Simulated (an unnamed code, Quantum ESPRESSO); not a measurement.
# Work-function anisotropy of W, part 3 of 7

Which face of W holds its electrons most tightly, and does packing explain the order?

Quantum ESPRESSO 7.5; plane-wave DFT, PBE, GBRV ultrasoft pseudopotentials; geometry and cross-check by the unnamed code with PAW datasets.

So far. Step 2 (Relaxation with the unnamed code of (110)): The relaxation lowers the energy by 4 meV an atom. Held were the atoms numbered 3, 4 and 5; the forces quoted are those on the free ones. Step 6 (Electrostatic potential of (110)): On (110) the work function under PBEsol lies +0.11 eV from PBE's.

## (7) Geometry from the unnamed code of (100)

Level of this step: plane-wave DFT, PBE, unnamed-code PAW (unnamed code).

System of this step: W(100), 5 layers. The cell holds 5 atoms: 5 W. Its edges and angles: a = 3.160 Å, b = 3.160 Å, c = 22.320 Å, α = 90.0°, β = 90.0°, γ = 90.0°. It derives from W. Vacuum lies along c.

File input.yaml:

```yaml
crystal:
  lattice:
    - [3.16, 0.0, 0.0]
    - [0.0, 3.16, 0.0]
    - [0.0, 0.0, 22.32]
  atoms:
    - { symbol: W, position: [0.0, 0.0, 0.3584229391] }
    - { symbol: W, position: [0.5, 0.5, 0.4292114695] }
    - { symbol: W, position: [0.0, 0.0, 0.5] }
    - { symbol: W, position: [0.5, 0.5, 0.5707885305] }
    - { symbol: W, position: [0.0, 0.0, 0.6415770609] }
kpoints:
  mp_grid: { grid: [10, 10, 1] }
hamiltonian:
  xc: pbe
scf:
  occupations: { method: fermi_dirac, width: 0.1 }
  convergence: { dr2_threshold: 1.0e-08 }
efield:
  axis: 3
  dipole_correction: true
  ramp_position: 0.97
  ramp_width: 0.04
relax:
  f_tol: 0.01
  constraints: [{ sites: [2] }]
output:
  write_potential: true
  write_density: true
  volumetric_format: npy
```

Command:

```console
dft run input.yaml --threads 4 --pin off --max-ram 8192MiB --backend cpu --events-out ev --progress --plain --runs-dir out
```

Numbers of over 12 decimals in the logs are rounded to 6 here.

What it wrote:

```text
[...]
Crystal: 5 atoms, lattice volume = 222.879 Å³
Basis set: ecut = 420 eV, 4363 PW (Γ), exchange–correlation on 48×48×300 points (8 copies of the dense FFT grid, shifted against one another)
Bands: 42, of which v1, the nominal top of the filled ones, is band 35 counted from 1 (34 counted from 0)
Symmetry: 8 space group operations
k-points: 21 of 100
[...]
SCF iter   1: F=—  HF=-51918.943517 eV  |F-HF|=—  |Δ(HF+E_count)|=         —  Δρ=6.02e-3  dr2=2.39e-1  ethr=1.77e-3  p=-0.000 e·Å  D=-3.01e-4 V/Å  ΔV_dip=0.01 eV  dr2_dipole=1.25e-4  V_vac-E_F(+/−)=4.37/4.36 eV  ⟨swp⟩=8.3  Hψ=4182  notcnv=0
[...]
SCF iter   9: F=-51918.918592 eV  HF=-51918.918592 eV  |F-HF|=1.09e-9  |Δ(HF+E_count)|=   6.80e-8  Δρ=9.89e-7  dr2=6.89e-9  ethr=1.43e-11  p=0.000 e·Å  D=1.28e-6 V/Å  ΔV_dip=-0.00 eV  dr2_dipole=2.86e-15  V_vac-E_F(+/−)=4.24/4.24 eV  ⟨swp⟩=11.3  Hψ=6768  notcnv=0
SCF 1 converged in 9 iterations: F = -51918.918592 eV  dr2 = 6.89e-9
[...]
relax step   1: F+E_penalty+E_count = -51918.91859245 eV  Δ(F+E_penalty+E_count) = +0.000e0 eV  max|allowed force component| = 1.639e0 eV/Å  Δτ_max = 0.0000 Å  (9 SCF iters, accepted)
[...]
SCF iter   9: F=-51918.662551 eV  HF=-51918.662551 eV  |F-HF|=2.60e-9  |Δ(HF+E_count)|=   1.62e-8  Δρ=1.55e-6  dr2=8.63e-9  ethr=1.43e-11  p=0.000 e·Å  D=1.11e-6 V/Å  ΔV_dip=-0.00 eV  dr2_dipole=6.58e-14  V_vac-E_F(+/−)=4.13/4.13 eV  ⟨swp⟩=9.7  Hψ=7413  notcnv=0
SCF 2 converged in 9 iterations: F = -51918.662551 eV  dr2 = 8.63e-9
[...]
relax step   2: F+E_penalty+E_count = -51918.66255130 eV  Δ(F+E_penalty+E_count) = +2.560e-1 eV  max|allowed force component| = 2.683e0 eV/Å  Δτ_max = 0.1947 Å  (9 SCF iters, rejected (line search))
[...]
SCF iter   9: F=-51919.126563 eV  HF=-51919.126563 eV  |F-HF|=8.95e-10  |Δ(HF+E_count)|=   4.67e-8  Δρ=6.01e-7  dr2=1.63e-9  ethr=1.43e-11  p=0.000 e·Å  D=1.03e-6 V/Å  ΔV_dip=-0.00 eV  dr2_dipole=2.04e-13  V_vac-E_F(+/−)=4.15/4.15 eV  ⟨swp⟩=11.7  Hψ=6775  notcnv=0
SCF 3 converged in 9 iterations: F = -51919.126563 eV  dr2 = 1.63e-9
relax step   3: F+E_penalty+E_count = -51919.12656341 eV  Δ(F+E_penalty+E_count) = -2.080e-1 eV  max|allowed force component| = 1.786e-1 eV/Å  Δτ_max = 0.0948 Å  (9 SCF iters, accepted)
[...]
relax step   4: F+E_penalty+E_count = -51919.12747983 eV  Δ(F+E_penalty+E_count) = -9.164e-4 eV  max|allowed force component| = 6.157e-2 eV/Å  Δτ_max = 0.0150 Å  (8 SCF iters, accepted)
SCF iter   1: F=—  HF=-51919.128621 eV  |F-HF|=—  |Δ(HF+E_count)|=         —  Δρ=9.28e-4  dr2=1.11e-2  ethr=2.07e-4  p=0.000 e·Å  D=1.18e-6 V/Å  ΔV_dip=-0.00 eV  dr2_dipole=1.89e-11  V_vac-E_F(+/−)=4.16/4.16 eV  ⟨swp⟩=2.0  Hψ=1362  notcnv=0
[...]
SCF iter   8: F=-51919.128100 eV  HF=-51919.128100 eV  |F-HF|=1.16e-9  |Δ(HF+E_count)|=   9.16e-9  Δρ=3.86e-7  dr2=1.72e-9  ethr=1.43e-11  p=0.000 e·Å  D=1.23e-6 V/Å  ΔV_dip=-0.00 eV  dr2_dipole=1.98e-14  V_vac-E_F(+/−)=4.15/4.15 eV  ⟨swp⟩=11.1  Hψ=6439  notcnv=0
SCF 5 converged in 8 iterations: F = -51919.128100 eV  dr2 = 1.72e-9
relax step   5: F+E_penalty+E_count = -51919.12809991 eV  Δ(F+E_penalty+E_count) = -6.201e-4 eV  max|allowed force component| = 5.787e-3 eV/Å  Δτ_max = 0.0078 Å  (8 SCF iters, accepted)
NSCF: frozen V_eff on 21 k-points
[...]
SCF converged after 8 iterations
Free energy (F): -51919.128100 eV
[...]
Internal energy: -51918.933446 eV  (E = F + TS)
E sigma→0 (E₀):  -51919.030773 eV
Entropy (-TS):   -0.194654 eV (-38.931 meV/atom)
Fermi energy:    5.433099 eV
Dipole field:    D = 0.000001 V/Å  (p = 0.000001 e·Å, saw-weighted, corrected)
Work function:   Φ+ = 4.1537 eV   Φ− = 4.1538 eV
[...]
--- Forces (eV/Å), atoms counted from 1 ---
  atom   1  W      0.00000000     0.00000000     0.00578523
  atom   2  W      0.00000000     0.00000000    -0.00300412
  atom   3  W      0.00000000     0.00000000     0.00000241
  atom   4  W     -0.00000000     0.00000000     0.00300378
  atom   5  W     -0.00000000     0.00000000    -0.00578723
  max |Σ_I F_I| component: 6.94e-8 eV/Å
--- Band table (eV; the first three rows and the last of 21) ---
  k-point 0: bands = [... 31 lower, 4.7924, 4.7924, 5.0805, 5.2148, 5.3032, 5.4897, 5.4897, 5.5605, ... 3 higher]
  k-point 1: bands = [... 31 lower, 4.7988, 4.7988, 4.8929, 4.9811, 5.3058, 5.6364, 6.0399, 6.2168, ... 3 higher]
  k-point 2: bands = [... 31 lower, 4.3172, 4.5359, 4.7295, 4.7414, 5.9092, 6.1271, 6.2345, 6.3998, ... 3 higher]
  k-point 20: bands = [... 31 lower, 4.4196, 4.4196, 7.1671, 7.1671, 7.2516, 7.4085, 7.7986, 7.7986, ... 3 higher]
--- Relaxed structure (5 steps of the walk, 4 accepted, 0 SCFs on fresh bases) ---
  F+E_penalty+E_count = -51919.12809991 eV   max|allowed force component| = 5.787e-3 eV/Å
  atoms:
    - { symbol: W, position: [0, 0.0, 0.362718] }
    - { symbol: W, position: [0.500000, 0.500000, 0.427281] }
    - { symbol: W, position: [0.0, 0.0, 0.500000] }
    - { symbol: W, position: [0.500000, 0.500000, 0.572719] }
    - { symbol: W, position: [0, 0.0, 0.637282] }
```

Wall time 19 s (4 threads of Arm Neoverse V2, shared host); peak memory 0.58 GiB.

The steps of the relaxation:

```
step  energy less that of the first step (eV)  largest force component (eV/Å)
   1                                   0.0000                          1.6387
   2                                   0.2560                          2.6825
   3                                  -0.2080                          0.1786
   4                                  -0.2089                          0.0616
   5                                  -0.2095                          0.0058
```

Relaxation step 2 was tried and not accepted.

The atoms that moved most (Å):

```csv
atom,dx,dy,dz,length
W1,0.000,0.000,0.096,0.096
W5,0.000,0.000,-0.096,0.096
W4,0.000,0.000,0.043,0.043
W2,0.000,0.000,-0.043,0.043
```

Final coordinates:

```cif
data_structure
_symmetry_space_group_name_H-M 'P 1'
_symmetry_Int_Tables_number 1
_cell_length_a 3.1600
_cell_length_b 3.1600
_cell_length_c 22.3200
_cell_angle_alpha 90.000
_cell_angle_beta 90.000
_cell_angle_gamma 90.000
_cell_volume 222.88
loop_
_atom_site_label
_atom_site_type_symbol
_atom_site_fract_x
_atom_site_fract_y
_atom_site_fract_z
_atom_site_occupancy
W1 W 0.00000 0.00000 0.36272 1
W2 W 0.50000 0.50000 0.42728 1
W3 W 0.00000 0.00000 0.50000 1
W4 W 0.50000 0.50000 0.57272 1
W5 W 0.00000 0.00000 0.63728 1
```

The relaxation lowers the energy by 42 meV an atom. Held were the atoms numbered 3; the forces quoted are those on the free ones.

Read from the output:

- free energy: -51919.1281 eV
- energy at zero smearing: -51919.0308 eV
- smearing term TS: 0.1947 eV
- Fermi energy: 5.433 eV
- symmetry operations: 8
- work function of the upper face: 4.154 eV
- work function of the lower face: 4.154 eV
- dipole along the normal: 1.29e-6 e·Å

[end of part 3 of 7]

[Logs are printed without paths, hosts, clocks, repeated set-up lines and the standing remarks that a program may print on its own settings, such as how far it seeks lower states.]

[Hosts, paths, dates, database ids (printed as entryN), source tags and the programs' standing remarks are cut or masked in the printed files.]

[Maps of the electrostatic potential energy from the unnamed code leave out the sawtooth potential of an applied field or a dipole correction, so their vacuum need not be flat; planar profiles and work functions include it.]
